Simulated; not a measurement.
**H_i (antibonding, by N) (−1) in a 54-atom cell of GaN (F-43m)**

Wanted: the geometry of H_i (antibonding, by N) at charge −1 in GaN (F-43m), and the states that it brings. We take a cell of 54 host atoms with 1 H put in.

Method: plane-wave PAW DFT, PBE; relaxation and single points of a defect supercell at fixed charge in a uniform background.

## (1) The starting structure

The cell holds 55 atoms: 27 Ga, 27 N and 1 H. Its edges and angles: a = 9.650 Å, b = 9.650 Å, c = 9.650 Å, α = 60.0°, β = 60.0°, γ = 60.0°. It derives from GaN (space group F-43m). Nearest the centre at fractional (0.461, 0.284, 0.461): H55 at 0.00 Å, N28 at 1.04 Å, Ga45 at 1.90 Å, Ga29 at 1.90 Å, Ga27 at 1.90 Å, N40 at 2.44 Å, N24 at 2.44 Å, N22 at 2.44 Å. The cell carries charge −1.

As a file:

```xyz
55
Lattice="0.0000 6.8233 6.8233 6.8233 0.0000 6.8233 6.8233 6.8233 0.0000" Properties=species:S:1:pos:R:3 pbc="T T T"
Ga    0.0000    0.0000    0.0000
N     1.1372    1.1372    1.1372
Ga    2.2744    2.2744    0.0000
N     3.4116    3.4116    1.1372
Ga    4.5488    4.5488    0.0000
N     5.6861    5.6861    1.1372
Ga    2.2744    0.0000    2.2744
N     3.4116    1.1372    3.4116
Ga    4.5488    2.2744    2.2744
N     5.6861    3.4116    3.4116
Ga    6.8233    4.5488    2.2744
N     7.9605    5.6861    3.4116
Ga    4.5488    0.0000    4.5488
N     5.6861    1.1372    5.6861
Ga    6.8233    2.2744    4.5488
N     7.9605    3.4116    5.6861
Ga    9.0977    4.5488    4.5488
N    10.2349    5.6861    5.6861
Ga    0.0000    2.2744    2.2744
N     1.1372    3.4116    3.4116
Ga    2.2744    4.5488    2.2744
N     3.4116    5.6861    3.4116
Ga    4.5488    6.8233    2.2744
N     5.6861    7.9605    3.4116
Ga    2.2744    2.2744    4.5488
N     3.4116    3.4116    5.6861
Ga    4.5488    4.5488    4.5488
N     5.6861    5.6861    5.6861
Ga    6.8233    6.8233    4.5488
N     7.9605    7.9605    5.6861
Ga    4.5488    2.2744    6.8233
N     5.6861    3.4116    7.9605
Ga    6.8233    4.5488    6.8233
N     7.9605    5.6861    7.9605
Ga    9.0977    6.8233    6.8233
N    10.2349    7.9605    7.9605
Ga    0.0000    4.5488    4.5488
N     1.1372    5.6861    5.6861
Ga    2.2744    6.8233    4.5488
N     3.4116    7.9605    5.6861
Ga    4.5488    9.0977    4.5488
N     5.6861   10.2349    5.6861
Ga    2.2744    4.5488    6.8233
N     3.4116    5.6861    7.9605
Ga    4.5488    6.8233    6.8233
N     5.6861    7.9605    7.9605
Ga    6.8233    9.0977    6.8233
N     7.9605   10.2349    7.9605
Ga    4.5488    4.5488    9.0977
N     5.6861    5.6861   10.2349
Ga    6.8233    6.8233    9.0977
N     7.9605    7.9605   10.2349
Ga    9.0977    9.0977    9.0977
N    10.2349   10.2349   10.2349
H     5.0847    6.2874    5.0847
```

The host's dielectric constants go in as inputs: 6.00 for the electrons alone, 10.56 with the ions, computed on the host (DFPT, PBEsol, on the r2SCAN cell), and a cell off the functional's own equilibrium shifts the ionic part.

The cell's shortest repeat is 9.6 Å.

## (2) Geometry, PBE

Each atom starts 0.05 Å or so off its site in a random direction: a symmetric start keeps its symmetry, and would miss off-centre moves and Jahn–Teller distortions. Forces are taken at the zone centre alone. The cell holds 1 electron more than the neutral one, with a uniform background that keeps it neutral on the whole.

qm1.relax_smeared/input.yaml

```yaml
crystal:
  lattice:
    - [0.0, 6.82326035, 6.82326035]
    - [6.82326035, 0.0, 6.82326035]
    - [6.82326035, 6.82326035, 0.0]
  atoms:
    - { symbol: Ga, position: [0.0, 0.0, 0.0] }
    - { symbol: "N", position: [0.08333333, 0.08333333, 0.08333333] }
    - { symbol: Ga, position: [0.0, 0.0, 0.33333333] }
    - { symbol: "N", position: [0.08333333, 0.08333333, 0.41666667] }
    - { symbol: Ga, position: [0.0, 0.0, 0.66666667] }
    - { symbol: "N", position: [0.08333333, 0.08333333, 0.75] }
    - { symbol: Ga, position: [0.0, 0.33333333, 0.0] }
    - { symbol: "N", position: [0.08333333, 0.41666667, 0.08333333] }
    - { symbol: Ga, position: [0.0, 0.33333333, 0.33333333] }
    - { symbol: "N", position: [0.08333333, 0.41666667, 0.41666667] }
    - { symbol: Ga, position: [0.0, 0.33333333, 0.66666667] }
    - { symbol: "N", position: [0.08333333, 0.41666667, 0.75] }
    - { symbol: Ga, position: [0.0, 0.66666667, 0.0] }
    - { symbol: "N", position: [0.08333333, 0.75, 0.08333333] }
    - { symbol: Ga, position: [0.0, 0.66666667, 0.33333333] }
    - { symbol: "N", position: [0.08333333, 0.75, 0.41666667] }
    - { symbol: Ga, position: [0.0, 0.66666667, 0.66666667] }
    - { symbol: "N", position: [0.08333333, 0.75, 0.75] }
    - { symbol: Ga, position: [0.33333333, 0.0, 0.0] }
    - { symbol: "N", position: [0.41666667, 0.08333333, 0.08333333] }
    - { symbol: Ga, position: [0.33333333, 0.0, 0.33333333] }
    - { symbol: "N", position: [0.41666667, 0.08333333, 0.41666667] }
    - { symbol: Ga, position: [0.33333333, 0.0, 0.66666667] }
    - { symbol: "N", position: [0.41666667, 0.08333333, 0.75] }
    - { symbol: Ga, position: [0.33333333, 0.33333333, 0.0] }
    - { symbol: "N", position: [0.41666667, 0.41666667, 0.08333333] }
    - { symbol: Ga, position: [0.33333333, 0.33333333, 0.33333333] }
    - { symbol: "N", position: [0.41666667, 0.41666667, 0.41666667] }
    - { symbol: Ga, position: [0.33333333, 0.33333333, 0.66666667] }
    - { symbol: "N", position: [0.41666667, 0.41666667, 0.75] }
    - { symbol: Ga, position: [0.33333333, 0.66666667, 0.0] }
    - { symbol: "N", position: [0.41666667, 0.75, 0.08333333] }
    - { symbol: Ga, position: [0.33333333, 0.66666667, 0.33333333] }
    - { symbol: "N", position: [0.41666667, 0.75, 0.41666667] }
    - { symbol: Ga, position: [0.33333333, 0.66666667, 0.66666667] }
    - { symbol: "N", position: [0.41666667, 0.75, 0.75] }
    - { symbol: Ga, position: [0.66666667, 0.0, 0.0] }
    - { symbol: "N", position: [0.75, 0.08333333, 0.08333333] }
    - { symbol: Ga, position: [0.66666667, 0.0, 0.33333333] }
    - { symbol: "N", position: [0.75, 0.08333333, 0.41666667] }
    - { symbol: Ga, position: [0.66666667, 0.0, 0.66666667] }
    - { symbol: "N", position: [0.75, 0.08333333, 0.75] }
    - { symbol: Ga, position: [0.66666667, 0.33333333, 0.0] }
    - { symbol: "N", position: [0.75, 0.41666667, 0.08333333] }
    - { symbol: Ga, position: [0.66666667, 0.33333333, 0.33333333] }
    - { symbol: "N", position: [0.75, 0.41666667, 0.41666667] }
    - { symbol: Ga, position: [0.66666667, 0.33333333, 0.66666667] }
    - { symbol: "N", position: [0.75, 0.41666667, 0.75] }
    - { symbol: Ga, position: [0.66666667, 0.66666667, 0.0] }
    - { symbol: "N", position: [0.75, 0.75, 0.08333333] }
    - { symbol: Ga, position: [0.66666667, 0.66666667, 0.33333333] }
    - { symbol: "N", position: [0.75, 0.75, 0.41666667] }
    - { symbol: Ga, position: [0.66666667, 0.66666667, 0.66666667] }
    - { symbol: "N", position: [0.75, 0.75, 0.75] }
    - { symbol: H, position: [0.460735, 0.284462, 0.460735] }
  host:
    repeats: [3, 3, 3]
    atoms:
      - { symbol: Ga, position: [0.0, 0.0, 0.0] }
      - { symbol: "N", position: [0.25, 0.25, 0.25] }
total_charge: -1
basis:
  ecutwfc: 420
  xc_grid: 2
hamiltonian:
  xc: pbe
  pseudopotentials: { kind: paw, paw: { folder: soft_1 } }
kpoints:
  mp_grid: { grid: [1, 1, 1] }
scf:
  occupations: { method: fermi_dirac, width: 0.01 }
  max_iter: 60
output:
  forces: true
  charged_corrections:
    epsilon: 6.0
    static_epsilon: 10.56
    defect_position: [0.460735, 0.284462, 0.460735]
relax:
  f_tol: 0.01
  max_steps: 80
  random_displacement: { amplitude: 0.05, seed: 86 }
checkpoint:
  write: "../qm1.relax_smeared.run"
  compress: false
  write_wavefunctions: true
  write_every: 100000
```

On the command line:

```bash
dft run input.yaml --threads 4 --pin off --max-ram 7536MiB --backend cpu --events-out ev --progress --plain --runs-dir out
```

Numbers of over 12 decimals in the logs are rounded to 6 here.

Log:

```text
[... repeated set-up lines and file paths are left out, and long positions are rounded to six places ...]
Engine: dft, aarch64-unknown-linux-gnu
Pseudopotentials: kind: paw
Pseudopotential: Ga, paw, valence charge 13, recommended cutoff 420 eV (normal), soft_1/Ga.paw
Pseudopotential: N, paw, valence charge 5, recommended cutoff 420 eV (normal), soft_1/N.paw
Pseudopotential: H, paw, valence charge 1, recommended cutoff 420 eV (normal), soft_1/H.paw
Functional definition: PBE
  parameter kappa = 0.804
  parameter beta = 0.066725
  exchange = pbe_x(kappa = kappa, mu = beta*pi^2/3)
  correlation = pbe_c(beta = beta)
Crystal: 55 atoms, lattice volume = 635.339 Å³
Basis set: ecut = 420 eV, 12387 PW (Γ), exchange–correlation on 144×144×144 points (8 copies of the dense FFT grid, shifted against one another)
Bands: 299, of which v1, the nominal top of the filled ones, is band 244 counted from 1 (243 counted from 0)
Symmetry: 1 space group operations
k-points: 1
Non-local potential: Ga, projectors of the file, l = 0: 2, l = 1: 2, l = 2: 3, l = 3: 1
Non-local potential: N, projectors of the file, l = 0: 2, l = 1: 2, l = 2: 1
Non-local potential: H, projectors of the file, l = 0: 2, l = 1: 1
PAW form: soft (Blöchl's): semilocal exchange-correlation on the pseudo side does not see the compensation charge
PAW one-centre angular grid: Ga, 590 points (default); XC on 64 Gauss nodes
PAW one-centre angular grid: N, 110 points (default); XC on 64 Gauss nodes
PAW one-centre angular grid: H, 110 points (default); XC on 64 Gauss nodes
Initial density: superposition of atomic densities (chi_scale 0.1, normalization cell, long waves kept (reshape's long-wave potential 0.04 eV rms))
Initial wavefunctions: pseudopotential atomic-orbital guess
Functional: x = pbe(κ = 0.804, μ = 0.219515), c = pbe(β = 0.066725)
SCF iter   1: F=—  HF=-112546.647049 eV  |F-HF|=—  |Δ(HF+E_count)|=         —  Δρ=1.08e-1  dr2=7.20e1  ethr=3.10e-3  ⟨swp⟩=6.0  Hψ=993  notcnv=0  defer=7
preconditioner: auto → Resta (q_TF=auto, 2.611 Å⁻¹)  ε∞=4.9  [insulator: Δε(μ)=2.337 eV  Ē_g=16.422 eV  σ=0.010 eV  W_gap=1.00  n_scr=180 (ndim 8)  ℏωp=32.5 eV  f_vac=0.000  D(μ)=0.00/eV (n_scr^D=0)  ε∞_Penn≈4.9]
SCF iter   2: F=—  HF=-112530.754086 eV  |F-HF|=—  |Δ(HF+E_count)|=    1.59e1  Δρ=5.18e-2  dr2=1.48e1  ethr=3.10e-3  ⟨swp⟩=2.0  Hψ=590  notcnv=0  defer=51
SCF iter   3: F=—  HF=-112527.394828 eV  |F-HF|=—  |Δ(HF+E_count)|=    3.36e0  Δρ=1.15e-2  dr2=6.52e-1  ethr=3.04e-3  ⟨swp⟩=4.0  Hψ=682  notcnv=0  defer=51
SCF iter   4: F=—  HF=-112527.410909 eV  |F-HF|=—  |Δ(HF+E_count)|=   1.61e-2  Δρ=4.01e-3  dr2=4.85e-2  ethr=1.34e-4  ⟨swp⟩=4.0  Hψ=474  notcnv=0  defer=51
SCF iter   5: F=—  HF=-112527.400204 eV  |F-HF|=—  |Δ(HF+E_count)|=   1.07e-2  Δρ=1.26e-3  dr2=1.09e-2  ethr=9.95e-6  ⟨swp⟩=4.0  Hψ=499  notcnv=0  defer=51
SCF iter   6: F=—  HF=-112527.406170 eV  |F-HF|=—  |Δ(HF+E_count)|=   5.97e-3  Δρ=4.33e-4  dr2=1.38e-3  ethr=2.24e-6  ⟨swp⟩=2.0  Hψ=495  notcnv=0  defer=51
SCF iter   7: F=—  HF=-112527.407530 eV  |F-HF|=—  |Δ(HF+E_count)|=   1.36e-3  Δρ=9.44e-5  dr2=6.78e-5  ethr=2.83e-7  ⟨swp⟩=2.0  Hψ=547  notcnv=0  defer=51
SCF iter   8: F=—  HF=-112527.407593 eV  |F-HF|=—  |Δ(HF+E_count)|=   6.25e-5  Δρ=3.04e-5  dr2=4.03e-6  ethr=1.39e-8  ⟨swp⟩=2.0  Hψ=492  notcnv=0  defer=51
SCF iter   9: F=-112527.407590 eV  HF=-112527.407591 eV  |F-HF|=1.43e-7  |Δ(HF+E_count)|=   2.20e-6  Δρ=7.48e-6  dr2=3.01e-7  ethr=5.12e-10  ⟨swp⟩=5.0  Hψ=1034  notcnv=0
SCF 1 converged in 9 iterations: F = -112527.407590 eV  dr2 = 3.01e-7
  greatest PAW one-centre occupation: 0.996 electrons in one spin orbital (limit 2), on the Ga atom at site 26 (counted from 0), in its partial waves of l = 2
relax step   1: F+E_penalty+E_count = -112527.40759049 eV  Δ(F+E_penalty+E_count) = +0.000e0 eV  max|allowed force component| = 3.512e0 eV/Å  Δτ_max = 0.0000 Å  (9 SCF iters, dr2 threshold 2.50e-6 eV, accepted)
[... the SCF cycles and remarks between the steps are left out from here to the last step ...]
relax step   2: F+E_penalty+E_count = -112528.87863240 eV  Δ(F+E_penalty+E_count) = -1.471e0 eV  max|allowed force component| = 1.390e0 eV/Å  Δτ_max = 0.1209 Å  (6 SCF iters, dr2 threshold 1.00e-4 eV, accepted)
relax step   3: F+E_penalty+E_count = -112529.29181053 eV  Δ(F+E_penalty+E_count) = -4.132e-1 eV  max|allowed force component| = 2.978e-1 eV/Å  Δτ_max = 0.1013 Å  (6 SCF iters, dr2 threshold 1.00e-4 eV, accepted)
relax step   4: F+E_penalty+E_count = -112529.33066464 eV  Δ(F+E_penalty+E_count) = -3.885e-2 eV  max|allowed force component| = 6.074e-1 eV/Å  Δτ_max = 0.1144 Å  (6 SCF iters, dr2 threshold 5.54e-6 eV, accepted)
relax step   5: F+E_penalty+E_count = -112529.36684550 eV  Δ(F+E_penalty+E_count) = -3.618e-2 eV  max|allowed force component| = 3.663e-1 eV/Å  Δτ_max = 0.0575 Å  (6 SCF iters, dr2 threshold 2.31e-5 eV, accepted)
relax step   6: F+E_penalty+E_count = -112529.38047281 eV  Δ(F+E_penalty+E_count) = -1.363e-2 eV  max|allowed force component| = 4.139e-2 eV/Å  Δτ_max = 0.0624 Å  (6 SCF iters, dr2 threshold 4.88e-5 eV, accepted)
relax step   7: F+E_penalty+E_count = -112529.38047306 eV  Δ(F+E_penalty+E_count) = -2.507e-7 eV  max|allowed force component| = 4.132e-2 eV/Å  Δτ_max = 0.0000 Å  (6 SCF iters, accepted)
relax step   8: F+E_penalty+E_count = -112529.38147208 eV  Δ(F+E_penalty+E_count) = -9.990e-4 eV  max|allowed force component| = 6.914e-3 eV/Å  Δτ_max = 0.0148 Å  (6 SCF iters, dr2 threshold 1.07e-7 eV, accepted)
iter 1 solved again at ethr=4.52e-12 eV; its pass at ethr=3.10e-3 eV (dr2=2.20e-8 eV) is discarded
SCF iter   1: F=—  HF=-112529.381434 eV  |F-HF|=—  |Δ(HF+E_count)|=         —  Δρ=1.70e-6  dr2=2.22e-8  ethr=4.52e-12  ⟨swp⟩=1.0  Hψ=830  notcnv=0  defer=49
iter 2 did not close the SCF: its close was put off for the readings that it lacked (scf_convergence_deferred on its scf_iter line)
SCF iter   2: F=-112529.381472 eV  HF=-112529.381472 eV  |F-HF|=3.20e-10  |Δ(HF+E_count)|=   3.85e-5  Δρ=1.04e-6  dr2=9.82e-9  ethr=4.52e-12  ⟨swp⟩=2.0  Hψ=493  notcnv=0  defer=49
iter 3 did not close the SCF: its close was put off for the readings that it lacked (scf_convergence_deferred on its scf_iter line)
SCF iter   3: F=-112529.381472 eV  HF=-112529.381472 eV  |F-HF|=2.04e-10  |Δ(HF+E_count)|=   2.65e-9  Δρ=2.72e-7  dr2=5.53e-10  ethr=2.01e-12  ⟨swp⟩=2.0  Hψ=493  notcnv=0  defer=49
iter 4 did not close the SCF: its close was put off for the readings that it lacked (scf_convergence_deferred on its scf_iter line)
SCF iter   4: F=-112529.381472 eV  HF=-112529.381472 eV  |F-HF|=7.28e-11  |Δ(HF+E_count)|=  5.82e-11  Δρ=1.37e-7  dr2=9.39e-11  ethr=1.00e-12  ⟨swp⟩=2.0  Hψ=465  notcnv=0  defer=49
iter 5 did not close the SCF: its close was put off for the readings that it lacked (scf_convergence_deferred on its scf_iter line)
SCF iter   5: F=-112529.381472 eV  HF=-112529.381472 eV  |F-HF|=2.91e-11  |Δ(HF+E_count)|=  1.46e-11  Δρ=5.39e-8  dr2=1.49e-11  ethr=1.00e-12  ⟨swp⟩=1.0  Hψ=249  notcnv=0  defer=49
SCF iter   6: F=-112529.381472 eV  HF=-112529.381472 eV  |F-HF|=0.00e0  |Δ(HF+E_count)|=  1.46e-11  Δρ=1.22e-8  dr2=9.34e-13  ethr=1.00e-12  ⟨swp⟩=1.0  Hψ=552  notcnv=0
SCF 9 converged in 6 iterations: F = -112529.381472 eV  dr2 = 9.34e-13
relax step   9: F+E_penalty+E_count = -112529.38147209 eV  Δ(F+E_penalty+E_count) = -7.567e-9 eV  max|allowed force component| = 6.912e-3 eV/Å  Δτ_max = 0.0000 Å  (6 SCF iters, accepted)
NSCF: frozen V_eff on 1 k-points
the band table was solved once a step of the walk had ended and its energy, with any forces and stress, was formed, with the checks that follow a solve (1128 applications of the Hamiltonian). They found nothing against the state; [...]
SCF converged after 6 iterations
Free energy (F): -112529.381472 eV
Harris-Foulkes:  -112529.381472 eV  (|F-HF|=0.00e0)
Internal energy: -112529.381472 eV  (E = F + TS)
E sigma→0 (E₀):  -112529.381472 eV
Fermi energy:    11.716635 eV
--- Per-component energies (eV) ---
  E_band       = -287.484780
  E_kinetic    = 6538.294762
  E_local      = -38856.755289  (includes V_loc(G=0)·N_el)
  E_nonlocal   = -1474.904652
  E_hartree    = 24419.084549
  E_xc         = -3319.147591
  E_vxc        = -3556.489996  (∫ρ·V_xc dr)
  E_paw        = -57365.436801  (= ΣΔE_a)
  E_vpaw       = -11775.817890  (= ΣTr[D̂ρ^β])
  E_aug_tail   = 0.019167  (compensation charges beyond the density's cutoff)
  E_ewald      = -42470.535616
  E_smearing   = -0.000000  (= −TS)
  E_closure    = 0.000000  (closes the sum)
  E_deformation_potential = -17.538185  (in the stress; not in F)
  Σ components = -112529.381472   (vs F -112529.381472, Δ=0.00e0)
--- Forces (eV/Å), atoms counted from 1 ---
  atom   1  Ga     0.00048289     0.00021401     0.00004025
  atom   2  N      0.00009199    -0.00033362     0.00055034
  [... 19 atoms left out ...]
  atom  22  N     -0.00024593    -0.00061666    -0.00031826
  atom  23  Ga    -0.00225748     0.00209190    -0.00691245
  atom  24  N      0.00064666    -0.00001557     0.00005867
  [... 2 atoms left out ...]
  atom  27  Ga     0.00174829     0.00064914     0.00160218
  atom  28  N      0.00023113     0.00132845    -0.00548821
  atom  29  Ga    -0.00092102    -0.00248205     0.00197522
  [... 10 atoms left out ...]
  atom  40  N     -0.00015471     0.00037720     0.00055379
  atom  41  Ga    -0.00252635     0.00537115    -0.00135944
  [... 3 atoms left out ...]
  atom  45  Ga    -0.00162408     0.00096835    -0.00123470
  [... 9 atoms left out ...]
  atom  55  H     -0.00539751     0.00468783    -0.00256727
  max |Σ_I F_I| component: 4.17e-7 eV/Å
--- Charged-cell corrections in eV (Makov–Payne, q = -1.000 e, ε = 10.560) ---
  F (periodic)     = -112529.381472  (uncorrected; the corrections below are reported, never added to it)
  E_corr1          = +0.229067  (monopole, q²α_M/2εL)
  F Makov-Payne    = -112529.152405  (F + E_corr1; no measured alignment; for a localised charge, not one spread in a band: unchecked)
  no potential alignment in this run, which stands beside a crystal: run the host's input off dft write-host-input, and read the two finished runs by dft place-levels (neither reads a slab, a wire or a sheet, whose cell leaves a vacuum)
--- Band table (eV) ---
  k-point 0: bands = ["-7.0091", "-6.2772", "-5.8288", "-5.8114", [... 291 left out ...] "17.8794", "18.8039", "19.2024", "19.2025"]
--- Relaxed structure (9 steps of the walk, 9 accepted, 0 SCFs on fresh bases) ---
  F+E_penalty+E_count = -112529.38147209 eV   max|allowed force component| = 6.912e-3 eV/Å
  atoms:
    - { symbol: Ga, position: [-0.001360, 0.002936, -0.001086] }
    - { symbol: N, position: [0.082774, 0.084626, 0.083061] }
    [... 19 atoms left out ...]
    - { symbol: N, position: [0.414795, 0.084144, 0.415066] }
    - { symbol: Ga, position: [0.330496, 0.002043, 0.666995] }
    - { symbol: N, position: [0.414793, 0.084144, 0.752528] }
    [... 2 atoms left out ...]
    - { symbol: Ga, position: [0.325158, 0.333982, 0.325419] }
    - { symbol: N, position: [0.432098, 0.369745, 0.432339] }
    - { symbol: Ga, position: [0.325153, 0.333981, 0.681982] }
    [... 10 atoms left out ...]
    - { symbol: N, position: [0.752238, 0.084150, 0.415069] }
    - { symbol: Ga, position: [0.666725, 0.002028, 0.667003] }
    [... 3 atoms left out ...]
    - { symbol: Ga, position: [0.681650, 0.334009, 0.325436] }
    [... 9 atoms left out ...]
    - { symbol: H, position: [0.475501, 0.239210, 0.475929] }
```

The job ended after 36 s (4 threads of Arm Neoverse V2, shared host; peak memory 1 GiB).

Relaxation path:

| step | energy less that of the first step (eV) | largest force component (eV/Å) |
| --- | --- | --- |
| 1 | 0.0000 | 3.5122 |
| 2 | -1.4710 | 1.3895 |
| 3 | -1.8842 | 0.2978 |
| 4 | -1.9231 | 0.6074 |
| 5 | -1.9593 | 0.3663 |
| 6 | -1.9729 | 0.0414 |
| 7 | -1.9729 | 0.0413 |
| 8 | -1.9739 | 0.0069 |
| 9 | -1.9739 | 0.0069 |

The atoms that moved most (Å, from the sites as typed, ahead of the random displacement, the mean shift of all atoms taken out):

| atom | dx | dy | dz | length |
| --- | --- | --- | --- | --- |
| N28 | -0.217 | 0.217 | -0.217 | 0.376 |
| H55 | -0.209 | 0.210 | -0.210 | 0.363 |
| Ga33 | 0.098 | -0.098 | 0.098 | 0.169 |
| Ga29 | 0.105 | 0.054 | -0.054 | 0.129 |
| Ga27 | -0.054 | -0.105 | -0.054 | 0.129 |
| Ga45 | -0.053 | 0.053 | 0.105 | 0.129 |
| N26 | 0.000 | -0.024 | 0.016 | 0.029 |
| N30 | 0.024 | 0.000 | 0.016 | 0.029 |

The largest force component ends at 0.0069 eV/Å, within the tolerance of 0.01 eV/Å. The energy fell by 1.97 eV, counted from the randomly displaced start.

Neighbours of H55 at the end:

| atom | distance (Å) |
| --- | --- |
| N28 | 1.028 |
| Ga29 | 2.122 |
| Ga27 | 2.122 |
| Ga45 | 2.123 |
| N24 | 2.242 |
| N22 | 2.242 |
| N40 | 2.243 |
| Ga23 | 2.645 |
| Ga41 | 2.646 |
| Ga39 | 2.646 |

(Part 1 of 2 ends here.)

[Logs are printed without paths, hosts, clocks, repeated set-up lines and the standing remarks that a program may print on its own settings, such as how far it seeks lower states.]

[Hosts, paths, dates, database ids (printed as entryN), source tags and the programs' standing remarks are cut or masked in the printed files.]

[A defect's name tells the site on which it was built; relaxed atoms can leave that site.]

[For some hosts the program warned that the k-mesh of the response run may be too coarse for force constants and the static dielectric constant; such warnings are not shown here.]
